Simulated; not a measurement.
# Scatterers in a linear Cu chain

Wanted: T(E), conductance and thermopower of the chain with each of a few defects.

Main program and level: unnamed code; DFT LDA, plane waves, PAW; relaxation of a chain's period, in the first sound run; inputs show where later runs differ.

Most raw output is cut from this account.

## (1) Set-up

The cell holds 1 atom: 1 Cu. Cell: a = 7.500 Å, b = 7.500 Å, c = 2.455 Å, α = 90.0°, β = 90.0°, γ = 90.0°. Vacuum lies along a and b. The structure's axis is c.

## (2) The relaxed wire

Band widths follow the bond lengths, so the chain is relaxed first. The atoms and the third cell vector are free; the box across stays fixed as vacuum. Moments are seeded so that a magnetic state can form if it lies lower. A Fermi-Dirac smearing is set since the result may be a metal. The pressure printed is a third of the stress's trace over the whole box, vacuum included; only the stress along the axis is relaxed.

Input file input.yaml:

```yaml
crystal:
  lattice:
    - [7.5, 0.0, 0.0]
    - [0.0, 7.5, 0.0]
    - [0.0, 0.0, 2.4552]
  atoms:
    - { symbol: Cu, position: [0.5, 0.5, 0.0], spin: 0.5 }
magnetization:
  spin_polarized: true
kpoints:
  mp_grid: { grid: [1, 1, 33] }
scf:
  occupations: { method: fermi_dirac, width: 0.05 }
hamiltonian:
  xc: lda
relax:
  cell: { fix: [a, b, alpha, beta, gamma] }
  max_steps: 60
```

The run is started by

```sh
$ dft run input.yaml --threads 4 --pin off --max-ram 8192MiB --backend cpu --events-out ev --progress --plain --runs-dir out
```

Elapsed: 12 s, on 4 threads of Arm Neoverse V1, shared host; peak memory 0.38 GiB; 33 s of CPU time.

Relaxation path:

```
step  energy less that of the first step (eV)  largest force component (eV/Å)  pressure (GPa)  volume (Å³)
   1                                   0.0000                          0.0000           -1.04       138.10
   2                                  -0.0811                          0.0000           -0.81       133.15
   3                                  -0.1452                          0.0000           -0.27       126.42
   4                                  -0.1482                          0.0000            0.04       123.85
   5                                  -0.1489                          0.0000           -0.06       124.58
  6*                                  -0.1481                          0.0000           -0.06       124.58
```

Relaxation steps marked * repeat the geometry before them on a plane-wave basis chosen anew for their cell, so energy and pressure can jump there.

```
cell as run  before  after  change
      c (Å)   2.455  2.215  -9.8 %
```

Final coordinates:

```xyz
1
Lattice="7.5000 0.0000 0.0000 0.0000 7.5000 0.0000 0.0000 0.0000 2.2148" Properties=species:S:1:pos:R:3
Cu    3.7500    3.7500    0.0000
```

This step gave:

```
energy at zero smearing    : -6553.1126 eV
cell length along the wire : 2.215 Å
```

The cell's length comes to 2.215 Å with no moment.

## (3) Bands of the perfect wire

This step: DFT LDA, plane waves, PAW; channels and complex bands of a perfect chain.

At the relaxed period the Bloch states of the perfect chain are found at each energy: those that move forward count the open channels, and those that decay describe how a disturbance dies away inside the wire itself. An energy step of 0.035 eV is under the 0.039 eV that the program asks for its thermal average at 300 K.

Input file input.yaml:

```yaml
crystal:
  lattice:
    - [7.5, 0.0, 0.0]
    - [0.0, 7.5, 0.0]
    - [0.0, 0.0, 2.2148083911]
  atoms:
    - { symbol: Cu, position: [0.5, 0.5, 0.0] }
kpoints:
  mp_grid: { grid: [1, 1, 37] }
scf:
  occupations: { method: fermi_dirac, width: 0.05 }
hamiltonian:
  xc: lda
output:
  transmission:
    e_range: [-2, 2]
    de: 0.035
    kmesh: [1, 1]
    reduced_basis: true
    leads: [[0, 0]]
```

Elapsed: 9.3 s, on 4 threads; peak memory 0.41 GiB; 27 s of CPU time.

Numbers from this step:

```yaml
energy_at_zero_smearing: -6553.1127 eV
channels_at_the_energy_nearest_the_fermi_level_one_spin: 1
conductance_of_the_lead_as_this_run_defines_it: 1.132 G₀
band_gap: 0 eV
```

The open channels of the lead, one spin by energy, zero at the Fermi level:

```
energy (eV)  open channels of the lead, one spin
     -2.000                                    3
     -1.790                                    3
     -1.615                                    3
     -1.405                                    3
     -1.195                                    4
     -0.985                                    6
     -0.810                                    6
     -0.600                                    6
     -0.390                                    4
     -0.215                                    4
     -0.005                                    1
      0.205                                    1
      0.415                                    1
      0.590                                    1
      0.800                                    1
      1.010                                    1
      1.185                                    1
      1.395                                    1
      1.605                                    1
      1.815                                    1
```

The slowest values at each energy, most degenerate partners merged, listed up to 1.5 1/Å. Table of Im kz of the slowest decaying states by energy, zero at the Fermi level:

```
energy (eV)  decay 1 (Å⁻¹)  decay 2 (Å⁻¹)  decay 3 (Å⁻¹)  decay 4 (Å⁻¹)
    -2.0000          0.610           1.06           1.07           1.37
    -1.7550          0.507          0.962          0.969           1.35
    -1.5100          0.369          0.830          0.835           1.32
    -1.2650          0.108          0.634          0.639           1.30
    -0.9850           1.28           1.29           1.44              -
    -0.7400           1.26           1.27           1.42              -
    -0.4950          0.301          0.302           1.24           1.24
    -0.2500          0.671          0.672           1.21           1.22
    -0.0050          0.125          0.226          0.859          0.859
     0.2400          0.258          0.385          0.990          0.990
     0.4850          0.325          0.491           1.09           1.09
     0.7650          0.370          0.584           1.09           1.15
     1.0100          0.391          0.650           1.06           1.13
     1.2550          0.401          0.707           1.02           1.12
     1.5000          0.399          0.756          0.989           1.11
     1.7450          0.388          0.799          0.954           1.09
```

By hand: the program gives 1.5593 × 10^14 S/m² over the cell's cross-section of 56.25 Å² = 5.625 × 10^-19 m², so one cell conducts 8.771 × 10^-5 S. Divided by G0 = 2e²/h = 7.748 × 10^-5 S this is 1.13 G0, a resistance of 11.4 kΩ.

At the computed energy nearest the Fermi level there are 1 channel a spin, and the thermal average gives 1.13 G₀.

## (4) Relaxation of the scattering region, 14 atoms, spin none, defect Li placed at the side, top site

This step: DFT LDA, plane waves, PAW; relaxation of a junction in a chain, ends held.

System of this step: linear Cu chain, Li placed at the side, top site. The cell holds 14 atoms: 13 Cu and 1 Li. Cell: a = 7.500 Å, b = 7.500 Å, c = 28.793 Å, α = 90.0°, β = 90.0°, γ = 90.0°. Regions: held atoms, 7 atoms (7 Cu); free atoms, 7 atoms (6 Cu and 1 Li). Vacuum lies along a and b. The structure's axis is c.

7 atoms at the defect are free to relax, while 7 stay where the perfect chain has them, so that the ends still repeat as a lead.

Input file input.yaml:

```yaml
crystal:
  lattice:
    - [7.5, 0.0, 0.0]
    - [0.0, 7.5, 0.0]
    - [0.0, 0.0, 28.7925090844]
  atoms:
    - { symbol: Cu, position: [0.5, 0.5, 0.0] }
    - { symbol: Cu, position: [0.5, 0.5, 0.076923077] }
    - { symbol: Cu, position: [0.5, 0.5, 0.153846154] }
    - { symbol: Cu, position: [0.5, 0.5, 0.230769231] }
    - { symbol: Cu, position: [0.5, 0.5, 0.307692308] }
    - { symbol: Cu, position: [0.5, 0.5, 0.384615385] }
    - { symbol: Cu, position: [0.5, 0.5, 0.461538462] }
    - { symbol: Cu, position: [0.5, 0.5, 0.538461538] }
    - { symbol: Cu, position: [0.5, 0.5, 0.615384615] }
    - { symbol: Cu, position: [0.5, 0.5, 0.692307692] }
    - { symbol: Cu, position: [0.5, 0.5, 0.769230769] }
    - { symbol: Cu, position: [0.5, 0.5, 0.846153846] }
    - { symbol: Cu, position: [0.5, 0.5, 0.923076923] }
    - { symbol: Li, position: [0.5, 0.836266667, 0.461538462] }
kpoints:
  mp_grid: { grid: [1, 1, 3] }
scf:
  occupations: { method: fermi_dirac, width: 0.05 }
hamiltonian:
  xc: lda
relax:
  constraints: [{ sites: [0, 1, 2, 3, 10, 11, 12] }]
  f_tol: 0.03
  max_steps: 40
```

Elapsed: 2.8 min, on 4 threads; peak memory 2.1 GiB; 9.7 min of CPU time.

The steps of the relaxation:

```
step  energy less that of the first step (eV)  largest force component (eV/Å)
   1                                   0.0000                          0.6386
   2                                  -0.1292                          0.3640
   3                                  -0.2931                          0.4501
   4                                  -0.4557                          0.3031
   5                                  -0.5260                          0.1670
   6                                  -0.5740                          0.1522
   7                                  -0.6062                          0.1739
   8                                  -0.6251                          0.0451
   9                                  -0.6271                          0.0341
  10                                  -0.6278                          0.0087
```

The atoms that moved most (Å):

```
atom     dx      dy      dz  length
Li14  0.000  -0.840  -0.109   0.847
Cu10  0.000   0.717   0.035   0.718
 Cu7  0.000  -0.590   0.153   0.609
 Cu5  0.000  -0.446   0.056   0.449
 Cu8  0.000   0.241   0.072   0.252
 Cu9  0.000  -0.143   0.135   0.197
 Cu6  0.000  -0.054   0.127   0.138
```

Final coordinates:

```cif
data_structure
_symmetry_space_group_name_H-M 'P 1'
_symmetry_Int_Tables_number 1
_cell_length_a 7.5000
_cell_length_b 7.5000
_cell_length_c 28.7925
_cell_angle_alpha 90.000
_cell_angle_beta 90.000
_cell_angle_gamma 90.000
_cell_volume 1619.58
loop_
_atom_site_label
_atom_site_type_symbol
_atom_site_fract_x
_atom_site_fract_y
_atom_site_fract_z
_atom_site_occupancy
Cu1 Cu 0.50000 0.50000 0.00000 1
Cu2 Cu 0.50000 0.50000 0.07692 1
Cu3 Cu 0.50000 0.50000 0.15385 1
Cu4 Cu 0.50000 0.50000 0.23077 1
Cu5 Cu 0.50000 0.44053 0.30963 1
Cu6 Cu 0.50000 0.49282 0.38904 1
Cu7 Cu 0.50000 0.42136 0.46686 1
Cu8 Cu 0.50000 0.53216 0.54098 1
Cu9 Cu 0.50000 0.48096 0.62008 1
Cu10 Cu 0.50000 0.59562 0.69352 1
Cu11 Cu 0.50000 0.50000 0.76923 1
Cu12 Cu 0.50000 0.50000 0.84615 1
Cu13 Cu 0.50000 0.50000 0.92308 1
Li14 Li 0.50000 0.72426 0.45775 1
```

This step gave:

```yaml
energy_at_zero_smearing: -85393.7410 eV
```

The largest force component on a free atom ends at 0.009 eV/Å, under the limit of 0.03. Li ends nearest to Cu at 2.29 Å, Cu at 2.63 Å and Cu at 2.80 Å. 2 atoms of the wire itself, hydrogen apart, moved by over 0.45 Å, up to 0.72 Å.

[end of part 1 of 3]

[Logs are printed without paths, hosts, clocks, repeated set-up lines and the standing remarks that a program may print on its own settings, such as how far it seeks lower states.]

[Hosts, paths, dates, database ids (printed as entryN), source tags and the programs' standing remarks are cut or masked in the printed files.]
